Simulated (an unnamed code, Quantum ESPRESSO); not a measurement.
# Ba(110), 5 layers, one monolayer of F on top sites: vacuum level and surface dipole, part 2 of 6

Wanted: work functions and the surface dipole of Ba(110), 5 layers, one monolayer of F on top sites at several levels, with their cost.

Quantum ESPRESSO 7.5; plane-wave DFT, PBE, GBRV ultrasoft pseudopotentials; geometry and cross-check by the unnamed code with PAW datasets.

So far. Step 2 (Relaxation with the unnamed code): The relaxation lowers the energy by 256 meV an atom. Held were the atoms numbered 1, 2 and 3; the forces quoted are those on the free ones.

### 3. Ground state

The two faces differ, so the slab has a dipole. tefield with eamp = 0 and dipfield cancel the false field of the periodic images; the ramp (emaxpos, eopreg) must lie in the vacuum. pw.x drops all symmetry for this, which costs k-points.

Level of this step: plane-wave DFT, PBE, GBRV ultrasoft pseudopotentials (Quantum ESPRESSO 7.5).

scf.in reads:

```
&control
  prefix = 'scf'
  outdir = './out'
  pseudo_dir = './pseudo'
  calculation = 'scf'
  tprnfor = .true.
  tefield = .true.
  dipfield = .true.
/
&system
  ibrav = 0
  nat = 6
  ntyp = 2
  ecutwfc = 40
  ecutrho = 200
  occupations = 'smearing'
  smearing = 'mv'
  degauss = 0.02
  edir = 3
  emaxpos = 0.97
  eopreg = 0.04
  eamp = 0.0
/
&electrons
  conv_thr = 1e-07
  mixing_beta = 0.4
  electron_maxstep = 120
  mixing_mode = 'local-TF'
/
ATOMIC_SPECIES
  Ba  137.3270  ba_pbe_v1.uspp.F.UPF
  F   18.9984  f_pbe_v1.4.uspp.F.UPF
CELL_PARAMETERS angstrom
  3.54967604160000 -2.51000000000000 0.00000000000000
  3.54967604160000 2.51000000000000 0.00000000000000
  0.00000000000000 0.00000000000000 33.19870416620000
ATOMIC_POSITIONS crystal
  Ba  0.000000000000 0.000000000000 0.250009758200
  Ba  0.500000000000 0.500000000000 0.356931884500
  Ba  0.000000000000 0.000000000000 0.463854010900
  Ba  0.500000000000 0.500000000000 0.570015289105
  Ba  0.000000000000 0.000000000000 0.686948291358
  F   0.000000000000 0.000000000000 0.750609440078
K_POINTS automatic
  8 8 1 0 0 0
```

Command:

```
> OMP_NUM_THREADS=1 mpirun -n 4 pw.x -nk 4 -in scf.in > scf.out
```

The program printed:

```text
Program PWSCF v.7.5 starts
[citation notice left out]

     Parallel version (MPI & OpenMP), running on       4 processor cores
     Number of MPI processes:                 4
     Threads/MPI process:                     1

     MPI processes distributed on     1 nodes
[...]
Current dimensions of program PWSCF are:
     Max number of different atomic species (ntypx) = 10
     Max number of k-points (npk) =  40000
     Max angular momentum in pseudopotentials (lmaxx) =  4
     Presently no symmetry can be used with electric field

     K-points division:     npool     =       4
     Subspace diagonalization in iterative solution of the eigenvalue problem:
     a serial algorithm will be used

     G-vector sticks info
     --------------------
     sticks:   dense  smooth     PW     G-vecs:    dense   smooth      PW
     Sum        1019     809    241               190873   136493   22137

     Using Slab Decomposition

     bravais-lattice index     =            0
     lattice parameter (alat)  =       8.2155  a.u.
     unit-cell volume          =    3992.1805 (a.u.)^3
     number of atoms/cell      =            6
     number of atomic types    =            2
     number of electrons       =        57.00
     number of Kohn-Sham states=           35
     kinetic-energy cutoff     =      40.0000  Ry
     charge density cutoff     =     200.0000  Ry
     scf convergence threshold =      1.0E-07
     mixing beta               =       0.4000
     number of iterations used =            8  local-TF  mixing
     Exchange-correlation=  SLA  PW   PBX  PBC
                           (   1   4   3   4   0   0   0)

     celldm(1)=   8.215485  celldm(2)=   0.000000  celldm(3)=   0.000000
     celldm(4)=   0.000000  celldm(5)=   0.000000  celldm(6)=   0.000000

     crystal axes: (cart. coord. in units of alat)
               a(1) = (   0.816497  -0.577350   0.000000 )
               a(2) = (   0.816497   0.577350   0.000000 )
               a(3) = (   0.000000   0.000000   7.636367 )

     reciprocal axes: (cart. coord. in units 2 pi/alat)
               b(1) = (  0.612372 -0.866025  0.000000 )
               b(2) = (  0.612372  0.866025 -0.000000 )
               b(3) = ( -0.000000  0.000000  0.130952 )

     PseudoPot. # 1 for Ba read from file:
     ./pseudo/ba_pbe_v1.uspp.F.UPF
     Pseudo is Ultrasoft + core correction, Zval = 10.0
     Generated by new atomic code, or converted to UPF format
     Using radial grid of  907 points,  7 beta functions with:
                l(1) =   0
                l(2) =   0
                l(3) =   1
                l(4) =   1
                l(5) =   2
                l(6) =   2
                l(7) =   3
     Q(r) pseudized with  6 coefficients,  rinner =    1.700   1.700   1.700
                                                       1.700   1.700   1.700
                                                       1.700

     PseudoPot. # 2 for F  read from file:
     ./pseudo/f_pbe_v1.4.uspp.F.UPF
     Pseudo is Ultrasoft, Zval =  7.0
     Generated by new atomic code, or converted to UPF format
     Using radial grid of  799 points,  4 beta functions with:
                l(1) =   0
                l(2) =   0
                l(3) =   1
                l(4) =   1
     Q(r) pseudized with  8 coefficients,  rinner =    0.950   0.950   0.950

     atomic species   valence    mass     pseudopotential
     Ba               10.00   137.32700     Ba( 1.00)
     F                 7.00    18.99840     F ( 1.00)

     No symmetry found

   Cartesian axes

     site n.     atom                  positions (alat units)
         1        Ba     tau(   1) = (   0.0000000   0.0000000   1.9091662  )
         2        Ba     tau(   2) = (   0.8164966   0.0000000   2.7256628  )
         3        Ba     tau(   3) = (   0.0000000   0.0000000   3.5421594  )
         4        Ba     tau(   4) = (   0.8164966   0.0000000   4.3528459  )
         5        Ba     tau(   5) = (   0.0000000   0.0000000   5.2457892  )
         6        F      tau(   6) = (   0.0000000   0.0000000   5.7319290  )

     number of k points=    34  Marzari-Vanderbilt smearing, width (Ry)=  0.0200
                       cart. coord. in units 2pi/alat
        k(    1) = (   0.0000000   0.0000000   0.0000000), wk =   0.0312500
        k(    2) = (   0.0765466   0.1082532   0.0000000), wk =   0.0625000
        k(    3) = (   0.1530931   0.2165064   0.0000000), wk =   0.0625000
        k(    4) = (   0.2296397   0.3247595   0.0000000), wk =   0.0625000
        k(    5) = (  -0.3061862  -0.4330127   0.0000000), wk =   0.0312500
        k(    6) = (   0.0765466  -0.1082532   0.0000000), wk =   0.0625000
        k(    7) = (   0.1530931   0.0000000   0.0000000), wk =   0.0625000
        k(    8) = (   0.2296397   0.1082532   0.0000000), wk =   0.0625000
        k(    9) = (   0.3061862   0.2165064   0.0000000), wk =   0.0625000
        k(   10) = (  -0.2296397  -0.5412659   0.0000000), wk =   0.0625000
[...]
k(   34) = (  -0.6123724   0.0000000   0.0000000), wk =   0.0312500

     Dense  grid:   190873 G-vectors     FFT dimensions: (  40,  40, 288)

     Smooth grid:   136493 G-vectors     FFT dimensions: (  36,  36, 256)

     Initial potential from superposition of free atoms

     starting charge      56.9250, renormalised to      57.0000

     negative rho (up, down):  4.725E-01 0.000E+00

     Adding external electric field

     Computed dipole along edir(3) :
        Dipole               -0.1649 Ry au,         -0.4192 Debye
        Dipole field         -0.0005 Ry au,

        Potential amp.        0.0625 Ry
        Total length         60.2270 bohr

     Starting wfcs are   69 randomized atomic wfcs

     Self-consistent Calculation

     iteration #  1     ecut=    40.00 Ry     beta= 0.40
     Davidson diagonalization with overlap
     ethr =  1.00E-02,  avg # of iterations =  1.9

     negative rho (up, down):  4.595E-01 0.000E+00

     Adding external electric field

     Computed dipole along edir(3) :
        Dipole               -0.2026 Ry au,         -0.5150 Debye
        Dipole field         -0.0006 Ry au,

        Potential amp.        0.0768 Ry
        Total length         60.2270 bohr

     total energy              =    -400.13726557 Ry
[...]
iteration # 14     ecut=    40.00 Ry     beta= 0.40
[...]
negative rho (up, down):  4.345E-01 0.000E+00

[...]
Dipole               -0.8470 Ry au,         -2.1528 Debye
[...]
total energy              =    -400.10289162 Ry
     estimated scf accuracy    <       0.00164449 Ry

[...]
iteration # 21     ecut=    40.00 Ry     beta= 0.40
[...]
negative rho (up, down):  4.345E-01 0.000E+00

[...]
Dipole               -0.8128 Ry au,         -2.0660 Debye
[...]
total energy              =    -400.10288593 Ry
     estimated scf accuracy    <       0.00015134 Ry

     iteration # 22     ecut=    40.00 Ry     beta= 0.40
[...]
negative rho (up, down):  4.346E-01 0.000E+00

[...]
Dipole               -0.8082 Ry au,         -2.0542 Debye
[...]
total energy              =    -400.10288615 Ry
     estimated scf accuracy    <       0.00002033 Ry

     iteration # 23     ecut=    40.00 Ry     beta= 0.40
[...]
negative rho (up, down):  4.346E-01 0.000E+00

[...]
Dipole               -0.8091 Ry au,         -2.0566 Debye
[...]
total energy              =    -400.10288664 Ry
     estimated scf accuracy    <       0.00003197 Ry

     iteration # 24     ecut=    40.00 Ry     beta= 0.40
[...]
negative rho (up, down):  4.346E-01 0.000E+00

[...]
Dipole               -0.8078 Ry au,         -2.0531 Debye
[...]
total energy              =    -400.10288732 Ry
     estimated scf accuracy    <       0.00003241 Ry

     iteration # 25     ecut=    40.00 Ry     beta= 0.40
[...]
negative rho (up, down):  4.346E-01 0.000E+00

[...]
Dipole               -0.8075 Ry au,         -2.0526 Debye
[...]
total energy              =    -400.10288745 Ry
     estimated scf accuracy    <       0.00000136 Ry

     iteration # 26     ecut=    40.00 Ry     beta= 0.40
[...]
negative rho (up, down):  4.346E-01 0.000E+00

[...]
Dipole               -0.8080 Ry au,         -2.0537 Debye
[...]
total energy              =    -400.10288743 Ry
     estimated scf accuracy    <       0.00000172 Ry

     iteration # 27     ecut=    40.00 Ry     beta= 0.40
[...]
negative rho (up, down):  4.346E-01 0.000E+00

[...]
Dipole               -0.8077 Ry au,         -2.0529 Debye
[...]
total energy              =    -400.10288742 Ry
     estimated scf accuracy    <       0.00000039 Ry

     iteration # 28     ecut=    40.00 Ry     beta= 0.40
[...]
negative rho (up, down):  4.347E-01 0.000E+00

[...]
Dipole               -0.8085 Ry au,         -2.0550 Debye
[...]
End of self-consistent calculation

          k = 0.0000 0.0000 0.0000 ( 17127 PWs)   bands (ev):

   -28.1468 -27.8397 -27.7313 -27.7100 -27.2002 -21.3288 -13.4180 -13.1361
   -13.1162 -13.0833 -12.9543 -12.8947 -12.8137 -12.7940 -12.7683 -12.7244
   -12.6973 -12.6917 -12.2773 -12.2282 -11.8585  -2.5249  -2.4969  -2.3867
    -1.4713  -1.0806  -0.5457  -0.0270   0.2820   1.5403   1.8482   2.0085
     2.1755   2.3434   2.3574

          k = 0.0765 0.1083 0.0000 ( 17092 PWs)   bands (ev):

   -28.1437 -27.8365 -27.7275 -27.7078 -27.1970 -21.3281 -13.4102 -13.1734
   -13.1040 -13.1002 -12.9672 -12.9143 -12.8384 -12.8262 -12.7621 -12.7544
   -12.7183 -12.7077 -12.3134 -12.2462 -11.8536  -2.5448  -2.5059  -2.3735
    -1.2624  -0.8842  -0.3565   0.1713   0.4968   1.5747   1.8360   1.9501
     2.0675   2.2295   2.3006

          k = 0.1531 0.2165 0.0000 ( 17086 PWs)   bands (ev):

   -28.1363 -27.8286 -27.7179 -27.7027 -27.1893 -21.3264 -13.3923 -13.2842
   -13.1163 -13.0838 -13.0387 -12.9686 -12.9123 -12.8518 -12.8382 -12.7741
   -12.7323 -12.7151 -12.4293 -12.2569 -11.8417  -2.6031  -2.5121  -2.3495
    -0.7057  -0.3884   0.0770   0.5942   0.9934   1.5559   1.7239   1.7638
     1.9437   2.0705   2.1227

          k = 0.2296 0.3248 0.0000 ( 17040 PWs)   bands (ev):

   -28.1289 -27.8207 -27.7073 -27.6988 -27.1816 -21.3247 -13.3970 -13.3759
   -13.1567 -13.1235 -13.0935 -13.0302 -12.9638 -12.8771 -12.8531 -12.8025
   -12.7291 -12.7196 -12.5454 -12.2620 -11.8299  -2.6612  -2.5154  -2.3303
    -0.0077   0.1254   0.3837   0.7425   1.1565   1.5740   1.7479   1.8049
     1.9194   1.9508   1.9931

          k =-0.3062-0.4330 0.0000 ( 16988 PWs)   bands (ev):

   -28.1258 -27.8174 -27.7011 -27.6989 -27.1784 -21.3240 -13.4416 -13.3718
   -13.1990 -13.1353 -13.1165 -13.0667 -12.9524 -12.8869 -12.8516 -12.8184
   -12.7253 -12.7234 -12.5922 -12.2638 -11.8251  -2.6848  -2.5166  -2.3231
     0.3387   0.3465   0.5698   0.5921   1.0723   1.5225   1.7192   1.8281
     1.8993   1.9026   2.0084

          k = 0.0765-0.1083 0.0000 ( 17092 PWs)   bands (ev):

   -28.1437 -27.8365 -27.7275 -27.7078 -27.1970 -21.3281 -13.4102 -13.1734
   -13.1040 -13.1002 -12.9672 -12.9143 -12.8384 -12.8262 -12.7621 -12.7544
   -12.7183 -12.7077 -12.3134 -12.2462 -11.8536  -2.5448  -2.5059  -2.3735
    -1.2624  -0.8842  -0.3565   0.1713   0.4968   1.5747   1.8360   1.9501
     2.0676   2.2295   2.3006

[...]
the Fermi energy is     1.1204 ev

!    total energy              =    -400.10288739 Ry
     estimated scf accuracy    <       0.00000001 Ry
     smearing contrib. (-TS)   =       0.00086755 Ry
     internal energy E=F+TS    =    -400.10375494 Ry

     The total energy is F=E-TS. E is the sum of the following terms:
     one-electron contribution =   -1207.13990269 Ry
     hartree contribution      =     609.50922649 Ry
     xc contribution           =    -147.46182596 Ry
     ewald contribution        =     344.98668962 Ry
     electric field correction =       0.00205759 Ry

     convergence has been achieved in  28 iterations

     negative rho (up, down):  4.347E-01 0.000E+00

     Forces acting on atoms (cartesian axes, Ry/au):

     atom    1 type  1   force =    -0.00000000   -0.00000002    0.00211887
     atom    2 type  1   force =    -0.00000003    0.00000003   -0.00246702
     atom    3 type  1   force =     0.00000001    0.00000008   -0.00000237
     atom    4 type  1   force =     0.00000002   -0.00000004    0.00010493
     atom    5 type  1   force =    -0.00000002    0.00000003   -0.02325927
     atom    6 type  2   force =     0.00000001   -0.00000007    0.02350486

     Total force =     0.033227     Total SCF correction =     0.000329

[...]
=------------------------------------------------------------------------------=
   JOB DONE.
=------------------------------------------------------------------------------=
[key lines of the parts left out:]
Dipole field         -0.0025 Ry au,
```

Read from the output:

```
free energy             : -5443.6771 eV
Fermi energy            : 1.120 eV
dipole along the normal : -0.4278 e·Å
```

The run needed 28 iterations to bring the estimated error under 1e-07 Ry; the largest force on any atom, held or free, is 0.60 eV/Å.

### 4. Potential by pp.x

The vacuum level is read from the electrostatic potential (plot_num = 11), averaged over planes.

pot.in reads:

```
&inputpp
  prefix = 'scf'
  outdir = './out'
  filplot = 'pot.dat'
  plot_num = 11
/
```

Command:

```
> OMP_NUM_THREADS=1 mpirun -n 4 pp.x -in pot.in > pot.out
```

The program printed:

```text
[banner, memory and clock lines left out]
Program POST-PROC v.7.5 starts

          URL

     ./out/scf.save/

     IMPORTANT: XC functional enforced from input :
     Exchange-correlation= PBE
                           (   1   4   3   4   0   0   0)
     Any further DFT definition will be discarded
     Please, verify this is what you really want

     negative rho (up, down):  4.347E-01 0.000E+00

     Adding external electric field

     Computed dipole along edir(3) :
        Dipole               -0.8085 Ry au,         -2.0550 Debye
        Dipole field         -0.0025 Ry au,

        Potential amp.        0.3065 Ry
        Total length         60.2270 bohr

     Calling punch_plot, plot_num =  11

     Adding external electric field

     Computed dipole along edir(3) :
        Dipole               -0.8085 Ry au,         -2.0550 Debye
        Dipole field         -0.0025 Ry au,

        Potential amp.        0.3065 Ry
        Total length         60.2270 bohr

     Writing data to file  pot.dat
     Message from routine chdens:
     namelist plot not found or invalid, exiting
```

This step gave:

| Quantity | Value |
| --- | --- |
| work function of the upper face | 6.753 eV |
| slope of the potential above | 5.11e-6 eV/Å |
| upper vacuum line continued to the top atoms, over the Fermi level | 6.753 eV |
| work function of the lower face | 2.407 eV |
| slope of the potential below | -0.002921 eV/Å |
| lower vacuum line continued to the bottom atoms, over the Fermi level | 2.390 eV |

Electrostatic potential energy of an electron, with the sawtooth; zero at the Fermi level. Potential energy, planar mean against z:

| z (Å) | potential energy, planar mean (eV) |
| --- | --- |
| 0 | 3.49 |
| 1 | 2.41 |
| 2 | 2.41 |
| 3 | 2.41 |
| 4 | 2.39 |
| 5 | 2.32 |
| 6 | 1.91 |
| 7 | -0.0831 |
| 8 | -5.84 |
| 9 | -3.43 |
| 10 | 1.45 |
| 11 | -2.16 |
| 12 | -5.90 |
| 13 | -0.162 |
| 14 | 0.886 |
| 15 | -5.22 |
| 16 | -4.07 |
| 17 | 1.38 |
| 18 | -1.60 |
| 19 | -6.12 |
| 20 | -0.746 |
| 21 | 1.86 |
| 22 | -2.55 |
| 23 | -6.05 |
| 24 | 0.924 |
| 25 | 1.66 |
| 26 | 6.60 |
| 27 | 6.75 |
| 28 | 6.75 |
| 29 | 6.75 |
| 30 | 6.75 |
| 31 | 6.75 |
| 32 | 6.75 |
| 33 | 4.14 |

Electrostatic potential energy in the ca plane at fractional y = 0.000, with atoms of Ba and F within 0.2 Å of it. With pseudopotentials it is smooth inside the atoms' cores, unlike the true potential.

Values in eV, 6 rows by 16 columns, each cell a mean:
```
-18   0   2   2   2  -1 -20 -24  -8 -12   7   7   7   7   7   7
 -5   2   2   1   2   1  -6  -9   1   6   7   7   7   7   7   7
  1   3   2   1   2   2   0   0   3   5   7   7   7   7   7   7
  0   2   2   1   2   2  -1  -1   2   6   7   7   7   7   7   7
 -9   1   2   2   2   0 -11 -15   0   4   7   7   7   7   7   7
-20   0   2   2   2  -2 -22 -25 -13 -19   6   7   7   7   7   7
```
Columns run along c (16.0 Å, from fractional 0.48 to 0.96 of the cell; values clipped at the 3rd and 97th percentile), rows up along a (4.3 Å). Atoms in or near the plane, at fractional coordinates: Ba at (0.69, 0.00), F at (0.75, 0.00).

The vacuum is flat to 2.9 meV/Å, so its level is well defined. Inside the slab the curve depends on the local part of the pseudopotentials; only the vacuum level has a meaning of its own.

### 5. Planar and running averages

average.x takes the planar mean and smooths it over a window of one repeat.

avg.in reads:

```
1
pot.dat
1.0
374
3
6.7079155497
```

Command:

```
> OMP_NUM_THREADS=1 average.x < avg.in > avg.out
```

The program printed:

```text
[banner, memory and clock lines left out]
Program AVERAGE v.7.5 starts

          URL

     Reading header from file  pot.dat
     Reading data from file  pot.dat
     Output written to file avg.dat

[...]
```

This step gave:

```
average.x's running mean inside the slab, on the run's own zero                  : -1.012 eV
mean potential by an exact Fourier window inside the slab, on the run's own zero : -1.011 eV
```

The potential energy (planar mean) oscillates, so the rows of the table below give means over windows of 3.55 Å about each position, cut where the curve ends. Its maxima inside the range that stand out by 2 % of the span (Å: eV): 10.1: 1.48, 13.6: 1.43, 17.1: 1.49, 20.9: 1.89, 24.4: 2.60, 32.1: 6.77. Its minima: 8.3: -6.19, 11.9: -6.00, 15.4: -6.01, 18.9: -6.13, 22.8: -6.23, 24.9: 1.24.

Electrostatic potential energy of an electron, with the sawtooth; zero at the Fermi level; window 3.5497 Å. Table of potential energy by z; means over each step:

| z (Å) | planar mean (eV) | running mean (eV) |
| --- | --- | --- |
| 1.77 | 2.46 | 2.78 |
| 5.32 | 1.90 | 1.33 |
| 8.87 | -2.29 | -2.20 |
| 12.42 | -2.12 | -2.13 |
| 15.97 | -2.12 | -2.14 |
| 19.52 | -2.05 | -1.89 |
| 23.07 | -1.93 | -1.17 |
| 26.62 | 6.01 | 5.62 |
| 30.17 | 6.75 | 6.61 |

Where the running mean is not flat inside, average.x's window, rounded to the grid, doesn't match the spacings there.

(Part 2 of 6 ends here.)

[Logs are printed without paths, hosts, clocks, repeated set-up lines and the standing remarks that a program may print on its own settings, such as how far it seeks lower states.]

[Hosts, paths, dates, database ids (printed as entryN), source tags and the programs' standing remarks are cut or masked in the printed files.]

[Maps of the electrostatic potential energy from the unnamed code leave out the sawtooth potential of an applied field or a dipole correction, so their vacuum need not be flat; planar profiles and work functions include it.]
